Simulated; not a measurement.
# Li(100) / 5.0 Å vacuum / Li(100): how fine must the k-mesh be?, part 2 of 2

Aim: the cost and the error of coarse meshes across the current in Li(100) / 5.0 Å vacuum / Li(100).

unnamed code; plane-wave DFT, PBE, PAW files; density and current solved under bias between two reservoirs (Landauer), atoms on ideal sites.

So far. Step 4 (Transmission mesh of span 50 Å): The biased cycles converged, and the potential of a lead differs from one period to the next by at most 22 meV, within some hundredths of an eV as wanted.

## 5. Transmission mesh of span 90 Å

This rung takes 8×8 points for the density and 26×26 for the transmission; the ladder names a rung by the width, 90 Å, that the transmission's count times the spacing of lattice rows has to reach.

input.yaml reads:

```yaml
crystal:
  lattice:
    - [3.51, 0.0, 0.0]
    - [0.0, 3.51, 0.0]
    - [0.0, 0.0, 64.63]
  atoms:
    - { symbol: Li, position: [0.0, 0.0, 0.1083088349] }
    - { symbol: Li, position: [0.5, 0.5, 0.1354634071] }
    - { symbol: Li, position: [0.0, 0.0, 0.1626179793] }
    - { symbol: Li, position: [0.5, 0.5, 0.1897725514] }
    - { symbol: Li, position: [0.0, 0.0, 0.2169271236] }
    - { symbol: Li, position: [0.5, 0.5, 0.2440816958] }
    - { symbol: Li, position: [0.0, 0.0, 0.271236268] }
    - { symbol: Li, position: [0.5, 0.5, 0.2983908402] }
    - { symbol: Li, position: [0.0, 0.0, 0.3255454123] }
    - { symbol: Li, position: [0.5, 0.5, 0.3526999845] }
    - { symbol: Li, position: [0.0, 0.0, 0.3798545567] }
    - { symbol: Li, position: [0.5, 0.5, 0.4070091289] }
    - { symbol: Li, position: [0.0, 0.0, 0.4341637011] }
    - { symbol: Li, position: [0.5, 0.5, 0.4613182732] }
    - { symbol: Li, position: [0.5, 0.5, 0.5386817268] }
    - { symbol: Li, position: [0.0, 0.0, 0.5658362989] }
    - { symbol: Li, position: [0.5, 0.5, 0.5929908711] }
    - { symbol: Li, position: [0.0, 0.0, 0.6201454433] }
    - { symbol: Li, position: [0.5, 0.5, 0.6473000155] }
    - { symbol: Li, position: [0.0, 0.0, 0.6744545877] }
    - { symbol: Li, position: [0.5, 0.5, 0.7016091598] }
    - { symbol: Li, position: [0.0, 0.0, 0.728763732] }
    - { symbol: Li, position: [0.5, 0.5, 0.7559183042] }
    - { symbol: Li, position: [0.0, 0.0, 0.7830728764] }
    - { symbol: Li, position: [0.5, 0.5, 0.8102274486] }
    - { symbol: Li, position: [0.0, 0.0, 0.8373820207] }
    - { symbol: Li, position: [0.5, 0.5, 0.8645365929] }
    - { symbol: Li, position: [0.0, 0.0, 0.8916911651] }
kpoints:
  mp_grid: { grid: [8, 8, 1] }
hamiltonian:
  xc: pbe
scf:
  occupations: { method: fermi_dirac, width: 0.1 }
  max_iter: 80
output:
  current_voltage:
    leads: [[6, 8], [20, 22]]
    bias: [0.5]
    kmesh: [26, 26]
    de: 0.036
    electrode_ends: [13, 14]
  write_potential: true
  write_density: true
  volumetric_format: npy
```

Launch:

```console
dft run input.yaml --threads 8 --pin off --max-ram 14336MiB --backend cpu --events-out ev --progress --plain --runs-dir out
```

Numbers of over 12 decimals in the logs are rounded to 6 here.

The log of the run:

```text
[...]
Crystal: 28 atoms, lattice volume = 796.248 Å³
Basis set: ecut = 420 eV, 15483 PW (Γ)
Bands: 70, of which v1, the nominal top of the filled ones, is band 42 counted from 1 (41 counted from 0)
Symmetry: 16 space group operations
[...]
k-points: 15 of 64
[...]
SCF iter   1: F=—  HF=-5730.053889 eV  |F-HF|=—  |Δ(HF+E_count)|=         —  Δρ=7.11e-4  dr2=2.87e-1  ethr=1.77e-3  ⟨swp⟩=13.6  Hψ=7263  notcnv=0  defer=60
[...]
SCF iter   6: F=-5730.050343 eV  HF=-5730.050343 eV  |F-HF|=5.74e-9  |Δ(HF+E_count)|=   8.98e-7  Δρ=1.56e-6  dr2=7.85e-8  ethr=1.19e-10  ⟨swp⟩=21.5  Hψ=5376  notcnv=0
SCF 1 converged in 6 iterations: F = -5730.050343 eV  dr2 = 7.85e-8
[...]
bias +0 V, iteration  1: dr2 1.79e-3 eV, mean Fermi level -0.0198 eV
bias +0 V, iteration  2: dr2 1.65e-5 eV, mean Fermi level -0.0185 eV
bias +0 V, iteration  3: dr2 1.18e-6 eV, mean Fermi level -0.0183 eV
bias +0 V, iteration  4: dr2 1.59e-7 eV, mean Fermi level -0.0181 eV
bias +0 V, iteration  5: dr2 5.07e-9 eV, mean Fermi level -0.0181 eV
bias +0.5 V, iteration  1: dr2 1.18e2 eV, mean Fermi level -0.0356 eV
bias +0.5 V, iteration  2: dr2 2.74e-1 eV, mean Fermi level -0.0209 eV
bias +0.5 V, iteration  3: dr2 3.25e-3 eV, mean Fermi level -0.0207 eV
bias +0.5 V, iteration  4: dr2 1.50e-4 eV, mean Fermi level -0.0206 eV
bias +0.5 V, iteration  5: dr2 2.04e-6 eV, mean Fermi level -0.0206 eV
bias +0.5 V, iteration  6: dr2 1.90e-7 eV, mean Fermi level -0.0206 eV
bias +0.5 V, iteration  7: dr2 1.12e-8 eV, mean Fermi level -0.0205 eV
transmission: 326 of 3150 steps passed
transmission: 630 of 3150 steps passed
[...]
transmission: 3150 of 3150 steps passed
[...]
SCF converged after 6 iterations
Free energy (F): -5730.050343 eV
[...]
Internal energy: -5729.629578 eV  (E = F + TS)
E sigma→0 (E₀):  -5729.839961 eV
Entropy (-TS):   -0.420765 eV (-15.027 meV/atom)
Fermi energy:    -0.019262 eV
[...]
--- Band table (eV; the first three rows and the last of 15) ---
  k-point 0: bands = [... 38 lower, -2.0834, -2.0376, -1.5793, -1.4991, -1.0314, -0.8948, -0.4516, -0.2411, ... 24 higher]
  k-point 1: bands = [... 38 lower, -1.9398, -1.8957, -1.4362, -1.3592, -0.8888, -0.7578, -0.3107, -0.1079, ... 24 higher]
  k-point 2: bands = [... 38 lower, -1.5143, -1.4753, -1.0179, -0.9510, -0.4816, -0.3695, 0.0749, 0.2459, ... 24 higher]
  k-point 14: bands = [... 38 lower, 0.6866, 0.6866, 1.0428, 1.0428, 1.0502, 1.0502, 1.5045, 1.5045, ... 24 higher]
--- Current–voltage curve ---
[...]
electrodes : end at 29.81 and 34.82 Å
  density    : 123 bands, filled at a thermal energy of 1.000e-1 eV; current at 300 K
[...]
+0.5     9.4808e-6           9.4507e-6            9.4765e-6       1.0653e-9     +0.435           1.03e-2           13.5   7
  At 0 V the conductance is 1.9140e-5 S, 1.5535e14 S/m².
```

Run time: 2.6 min. Hardware: 8 threads of Intel Xeon 6975P-C (Granite Rapids), shared host; peak memory 5.1 GiB; 16 min of CPU time.

This step gave:

| Item | Value |
| --- | --- |
| free energy | -5730.0503 eV |
| energy at zero smearing | -5729.8400 eV |
| Fermi energy | -0.01926 eV |
| conductance at 0 V per cell | 0.2470 G₀ |
| current at 0.5 V | 9.48e-6 A |
| voltage drop at 0.5 V | 0.4346 V |
| I/V at the lowest positive bias, per cell | 0.2447 G₀ |

Cell area 12.320 Å². The current through one cell, I by bias:

```csv
bias (V),"current through one cell, I (μA)"
0.000,0
0.500,9.48
```

Curves for up to five of the biases; the window between the two Fermi levels is ±V/2. The transmission per spin, zone mean by energy, zero at the mean Fermi level; read off at these points:

```csv
energy (eV),0 V,0.5 V
-0.540,-,0.128
-0.504,-,0.138
-0.468,-,0.138
-0.432,-,0.148
-0.396,-,0.156
-0.360,-,0.160
-0.324,-,0.171
-0.288,0.180,0.178
-0.252,0.186,0.185
-0.216,0.194,0.194
-0.180,0.204,0.202
-0.144,0.212,0.206
-0.108,0.221,0.212
-0.072,0.229,0.227
-0.036,0.237,0.234
0.000,0.247,0.245
0.036,0.257,0.254
0.072,0.267,0.263
0.108,0.278,0.271
0.144,0.289,0.278
0.180,0.303,0.292
0.216,0.317,0.299
0.252,0.330,0.303
0.288,0.345,0.312
0.324,-,0.323
0.360,-,0.329
0.396,-,0.345
0.432,-,0.341
0.468,-,0.358
0.504,-,0.353
0.540,-,0.363
```

Table of open channels of the leads at 0 V, zone mean by energy, zero at the Fermi level:

```csv
energy (eV),channels left,channels right
-0.288,1.11,1.11
-0.252,1.11,1.11
-0.216,1.12,1.12
-0.180,1.15,1.15
-0.144,1.16,1.16
-0.108,1.17,1.17
-0.072,1.17,1.17
-0.036,1.21,1.21
0.000,1.21,1.21
0.036,1.21,1.21
0.072,1.23,1.23
0.108,1.27,1.27
0.144,1.28,1.28
0.180,1.29,1.29
0.216,1.33,1.33
0.252,1.31,1.31
0.288,1.34,1.34
```

Table of Hartree potential energy less that at 0 V, planar mean, 0.5 V by z:

```csv
z (Å),"Hartree potential energy less that at 0 V, planar mean, 0.5 V (eV)"
2,0.0970
4,0.190
6,0.248
8,0.245
10,0.242
12,0.237
14,0.229
16,0.223
18,0.217
20,0.216
22,0.218
24,0.220
26,0.213
28,0.213
30,0.224
32,0.0496
34,-0.193
36,-0.203
38,-0.208
40,-0.222
42,-0.212
44,-0.220
46,-0.219
48,-0.225
50,-0.233
52,-0.241
54,-0.243
56,-0.250
58,-0.254
60,-0.214
62,-0.125
64,-0.0293
```

The conductance at 0 V is 1.6e14 S/m², 0.024 % under the 1.6e14 S/m² of the last finished run.

## 6. Current against the setting

This step: plane-wave DFT, PBE, PAW files; density and current solved under bias between two reservoirs (Landauer), atoms on ideal sites; current against the mesh across the current.

Table of current at 0.5 V by span of the transmission's mesh:

```csv
span of the transmission's mesh (Å),current at 0.5 V (μA)
12.0,9.12
25.0,9.51
50.0,9.58
90.0,9.48
```

The conductance at 0 V by span of the transmission's mesh:

```csv
span of the transmission's mesh (Å),conductance at 0 V (S/m²)
12.0,1.5e14
25.0,1.6e14
50.0,1.6e14
90.0,1.6e14
```

## 7. Results

| Property | Result |
| --- | --- |
| current at 0.5 V, least span asked of the mesh across the current 50 Å | 9.576 µA |
| current at 0.5 V, least span asked of the mesh across the current 90 Å | 9.481 µA |

**Reading.** Over the ladder the current at 0.5 V spans 5.0 %. Against the dearest finished run (2.6 min), the cheapest (16 s) is 3.8 % off in the current and the next-dearest (76 s) 1.0 %. The dearest run is a reference, not a converged limit. Both meshes change along the ladder, but the two middle rungs share the density's mesh: between them the current moves by 0.70 %, the effect of the transmission's mesh alone. On every other k-point the current of the dearest run differs by up to 0.32 % (at 0.5 V), a sign, though no proof, that the mesh serves. The drop across the junction at 0.5 V runs from 0.393 to 0.438 V, and the leads' misfit from 13 to 25 meV.

[Logs are printed without paths, hosts, clocks, repeated set-up lines and the standing remarks that a program may print on its own settings, such as how far it seeks lower states.]

[Hosts, paths, dates, database ids (printed as entryN), source tags and the programs' standing remarks are cut or masked in the printed files.]
